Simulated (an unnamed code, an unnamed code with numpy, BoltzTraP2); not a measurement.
# NaLiH2 (invented, started as alpha-NaFeO2): deformation potentials from strained cells, part 2 of 2

Aim: how do the band edges of NaLiH2 (invented, started as alpha-NaFeO2) move and split under small strains? The cell was relaxed beforehand at this level; its volume lies 15.2 % under that of the starting entry.

unnamed code; DFT LDA, scalar-relativistic, plane waves, PAW.

So far. Step 5 (Strained cell: uniform, -0.5 %): The pressure is 0.50 GPa.

## 8. Strained cell: along z, +0.5 %

A stretch along z gives the potentials and stresses for that axis.

input.yaml

```yaml
crystal:
  lattice:
    - [1.5301926332, 0.8834572869, 5.0445793705]
    - [-1.5301926332, 0.8834572869, 5.0445793705]
    - [0.0, -1.7669140992, 5.0445794544]
  atoms:
    - { symbol: Li, position: [1.0, 0.0, 0.0] }
    - { symbol: Na, position: [0.5, 0.5, 0.5] }
    - { symbol: H, position: [0.2608989625, 0.2608989625, 0.2608989625] }
    - { symbol: H, position: [0.7391010375, 0.7391010375, 0.7391010375] }
kpoints:
  mp_grid: { grid: [9, 9, 9] }
hamiltonian:
  xc: lda
scf:
  occupations: { method: gaussian, width: 0.01 }
  n_extra_bands: 7
output:
  forces: true
  stress: true
  eigenvalues: true
  eigenstates:
    kpoints:
      - [0.0, 0.0, 0.0]
      - [0.0, 0.5, 0.5]
      - [0.5, 0.0, 0.5]
      - [0.5, 0.5, 0.0]
      - [-0.04489015, -0.2656306, 0.227423298]
      - [-0.04489015, 0.227423298, -0.2656306]
      - [-0.2656306, -0.04489015, 0.227423298]
      - [0.227423298, -0.04489015, -0.2656306]
      - [-0.2656306, 0.227423298, -0.04489015]
      - [0.227423298, -0.2656306, -0.04489015]
  write_potential: true
  volumetric_format: npy
relax:
  adjacent_minimum: "off"
  f_tol: 0.002
  max_steps: 30
```

Launch:

```sh
$ dft run input.yaml --threads 2 --pin off --max-ram 5120MiB --backend cpu --events-out ev --progress --plain --runs-dir out
```

Numbers of over 12 decimals in the logs are rounded to 6 here.

The program printed:

```text
[...]
Crystal: 4 atoms, lattice volume = 40.917 Å³
Basis set: ecut = 420 eV, 803 PW (Γ), FFT grids on a1−a2, a2, −a2+a3
Bands: 14, of which v1, the nominal top of the filled ones, is band 7 counted from 1 (6 counted from 0)
Symmetry: 12 space group operations
[...]
k-points: 85 of 729
[...]
--- Relaxed structure (3 steps of the walk, 2 accepted, 0 SCFs on fresh bases) ---
  F+E_penalty+E_count = -1700.72128956 eV   max|allowed force component| = 6.097e-7 eV/Å
  atoms:
    - { symbol: Li, position: [1.000000, 0.0, 0.0] }
    - { symbol: Na, position: [0.500000, 0.500000, 0.500000] }
    - { symbol: H, position: [0.260817, 0.260817, 0.260817] }
    - { symbol: H, position: [0.739183, 0.739183, 0.739183] }
[key lines of the parts left out:]
SCF converged after 4 iterations
Free energy (F): -1700.721290 eV
Fermi energy:    3.004040 eV
P = ⅓ Tr σ = -0.1613 GPa (-1.613 kbar)
```

Run time: 4 s. Hardware: 2 threads of Arm Neoverse V2, shared host; peak memory 0.33 GiB; 7.6 s of CPU time.

From the run's Fermi level; bands 1 to 7 are filled. Levels at the listed points:

```
     k1       k2       k3  band 5 (eV)  band 6 (eV)  band 7 (eV)  band 8 (eV)  band 9 (eV)  band 10 (eV)
      0        0        0       -24.11       -6.591       -3.467        1.922        10.34         11.93
      0      0.5      0.5       -24.13       -3.572       -1.931        1.985        2.185         8.543
    0.5        0      0.5       -24.13       -3.572       -1.931        1.985        2.185         8.543
    0.5      0.5        0       -24.13       -3.572       -1.931        1.985        2.185         8.543
-0.0449  -0.2656   0.2274       -24.13       -3.877       -1.908        3.356        3.971         5.011
-0.0449   0.2274  -0.2656       -24.13       -3.877       -1.908        3.356        3.971         5.011
-0.2656  -0.0449   0.2274       -24.13       -3.877       -1.908        3.356        3.971         5.011
 0.2274  -0.0449  -0.2656       -24.13       -3.877       -1.908        3.356        3.971         5.011
-0.2656   0.2274  -0.0449       -24.13       -3.877       -1.908        3.356        3.971         5.011
 0.2274  -0.2656  -0.0449       -24.13       -3.877       -1.908        3.356        3.971         5.011
```

## 9. Strained cell: along z, -0.5 %

The opposite sign, so that central differences cancel the even orders.

Changes to input.yaml since step 8:

```diff
@@ -2,5 +2,5 @@
   lattice:
-    - [1.5301926332, 0.8834572869, 5.0445793705]
-    - [-1.5301926332, 0.8834572869, 5.0445793705]
-    - [0.0, -1.7669140992, 5.0445794544]
+    - [1.5301926332, 0.8834572869, 4.9943845509]
+    - [-1.5301926332, 0.8834572869, 4.9943845509]
+    - [0.0, -1.7669140992, 4.994384634]
   atoms:
```

The program printed:

```text
[...]
Crystal: 4 atoms, lattice volume = 40.510 Å³
Basis set: ecut = 420 eV, 803 PW (Γ), FFT grids on a1−a2, a2, −a2+a3
Bands: 14, of which v1, the nominal top of the filled ones, is band 7 counted from 1 (6 counted from 0)
Symmetry: 12 space group operations
[...]
k-points: 85 of 729
[...]
--- Relaxed structure (3 steps of the walk, 2 accepted, 0 SCFs on fresh bases) ---
  F+E_penalty+E_count = -1700.72126122 eV   max|allowed force component| = 5.360e-6 eV/Å
  atoms:
    - { symbol: Li, position: [1.0, 0.0, 5.551115123125783e-17] }
    - { symbol: Na, position: [0.500000, 0.500000, 0.5] }
    - { symbol: H, position: [0.260977, 0.260977, 0.260977] }
    - { symbol: H, position: [0.739023, 0.739023, 0.739023] }
[key lines of the parts left out:]
SCF converged after 4 iterations
Free energy (F): -1700.721261 eV
Fermi energy:    3.103872 eV
P = ⅓ Tr σ = 0.1676 GPa (1.676 kbar)
```

The job ended after 4 s (2 threads; peak memory 0.32 GiB; 7.6 s of CPU time).

From the run's Fermi level; bands 1 to 7 are filled. Levels at the listed points:

```
     k1       k2       k3  band 5 (eV)  band 6 (eV)  band 7 (eV)  band 8 (eV)  band 9 (eV)  band 10 (eV)
      0        0        0       -24.13       -6.668       -3.463        1.963        10.26            12
      0      0.5      0.5       -24.16       -3.651       -1.975        1.951         2.14         8.459
    0.5        0      0.5       -24.16       -3.651       -1.975        1.951         2.14         8.459
    0.5      0.5        0       -24.16       -3.651       -1.975        1.951         2.14         8.459
-0.0449  -0.2656   0.2274       -24.16       -3.958       -1.952        3.327        3.946         4.996
-0.0449   0.2274  -0.2656       -24.16       -3.958       -1.952        3.327        3.946         4.996
-0.2656  -0.0449   0.2274       -24.16       -3.958       -1.952        3.327        3.946         4.996
 0.2274  -0.0449  -0.2656       -24.16       -3.958       -1.952        3.327        3.946         4.996
-0.2656   0.2274  -0.0449       -24.16       -3.958       -1.952        3.327        3.946         4.996
 0.2274  -0.2656  -0.0449       -24.16       -3.958       -1.952        3.327        3.946         4.996
```

## 10. Deformation potentials

Levels of different cells share no zero. Differences between bands need none; single edges are taken against a deep semicore band.

This step: DFT LDA, scalar-relativistic, plane waves, PAW (unnamed code with numpy post-processing).

This step gave:

```
modulus for uniform scaling (Voigt)     : 32.2 GPa
conduction volume potential             : -1.249 eV, from the deepest semicore band
valence volume potential                : 0.446 eV, from the deepest semicore band
longitudinal constants                  : 70.3, 70.3, 79.7 GPa, along x, y and z of the run's Cartesian frame, ions relaxed
effective acoustic potentials           : 4.78, 1.55 eV, electrons and holes, as the scattering model takes them: the volume part, with a shear part where a uniaxial potential or b and d were obtained; below cubic symmetry the r.m.s. over the strain directions that were run, each counted once
bulk modulus                            : 32.2 GPa
volume deformation potential of the gap : -1.695 eV, dE_gap/dlnV
pressure coefficient of the gap         : 49.4 meV/GPa
```

Central differences at +-0.005; hydro per unit volume strain; mean over a degenerate set; potential at the nuclei: smooth potential under a Gaussian of 0.2 Å, mean over atoms; neither reference gives absolute potentials. Deformation, by row:

```
strain        band              point  kx (Å⁻¹)  ky (Å⁻¹)  kz (Å⁻¹)  dE/d(strain), from the electrostatic potential at the nuclei (eV)  the same from the deepest semicore band (eV)  lowest branch less the mean (eV)  highest branch less the mean (eV)
 hydro  conduction                  Γ         0         0         0                                                                  -                                        -1.249                                 -                                  -
 hydro  conduction                  F     1.027     0.593    -0.417                                                                  -                                        -0.728                                 -                                  -
 hydro     valence  (0.04,0.27,-0.23)     0.453    -0.907    -0.035                                                                  -                                         0.446                                 -                                  -
    xx  conduction                  Γ         0         0         0                                                                  -                                          1.44                                 -                                  -
    xx  conduction                  F     1.027     0.593    -0.417                                                                  -                                        -3.861                                 -                                  -
    xx  conduction                  F         0    -1.185    -0.417                                                                  -                                         3.276                                 -                                  -
    xx     valence  (0.04,0.27,-0.23)     0.453    -0.907    -0.035                                                                  -                                          0.91                                 -                                  -
    xx     valence  (0.04,0.27,-0.23)    -0.559     0.846    -0.035                                                                  -                                          0.18                                 -                                  -
    xx     valence  (0.04,0.27,-0.23)    -1.012     0.061    -0.035                                                                  -                                        -1.715                                 -                                  -
    zz  conduction                  Γ         0         0         0                                                                  -                                        -6.602                                 -                                  -
    zz  conduction                  F     1.027     0.593    -0.417                                                                  -                                         0.888                                 -                                  -
    zz     valence  (0.04,0.27,-0.23)     0.453    -0.907    -0.035                                                                  -                                         1.884                                 -                                  -
```

One per cent more volume, by uniform scaling, moves the gap of 3.87 eV by -17 meV.

## 11. What came out

| Quantity | Value |
| --- | --- |
| modulus for uniform scaling (Voigt) | 32.2 GPa |
| conduction volume potential | -1.249 eV, from the deepest semicore band |
| valence volume potential | 0.446 eV, from the deepest semicore band |
| longitudinal constants | 70.3, 70.3, 79.7 GPa, along x, y and z of the run's Cartesian frame, ions relaxed |
| effective acoustic potentials | 4.78, 1.55 eV, electrons and holes, as the scattering model takes them: the volume part, with a shear part where a uniaxial potential or b and d were obtained; below cubic symmetry the r.m.s. over the strain directions that were run, each counted once |
| bulk modulus | 32.2 GPa |
| volume deformation potential of the gap | -1.695 eV, dE_gap/dlnV |
| pressure coefficient of the gap | 49.4 meV/GPa |

What this shows: The gap changes by -1.70 eV per unit of uniform volume strain, and by 49 meV per GPa of hydrostatic pressure. Uniform shrinking of the cell opens the gap. Differences between bands need no reference. Shifts of a single edge depend on the reference, and the one used here is not absolute. The structure was built on a prototype and is not known to exist; its stability against other structures was not tested. Below cubic symmetry pressure strains the axes unequally, so the pressure coefficient is built from the potentials along the axes and differs from −a/B.

[Launcher and loader lines and one remark on files are left out of these logs.]

[Logs are printed without paths, hosts, clocks, repeated set-up lines and the standing remarks that a program may print on its own settings, such as how far it seeks lower states.]

[Hosts, paths, dates, database ids (printed as entryN), source tags and the programs' standing remarks are cut or masked in the printed files.]
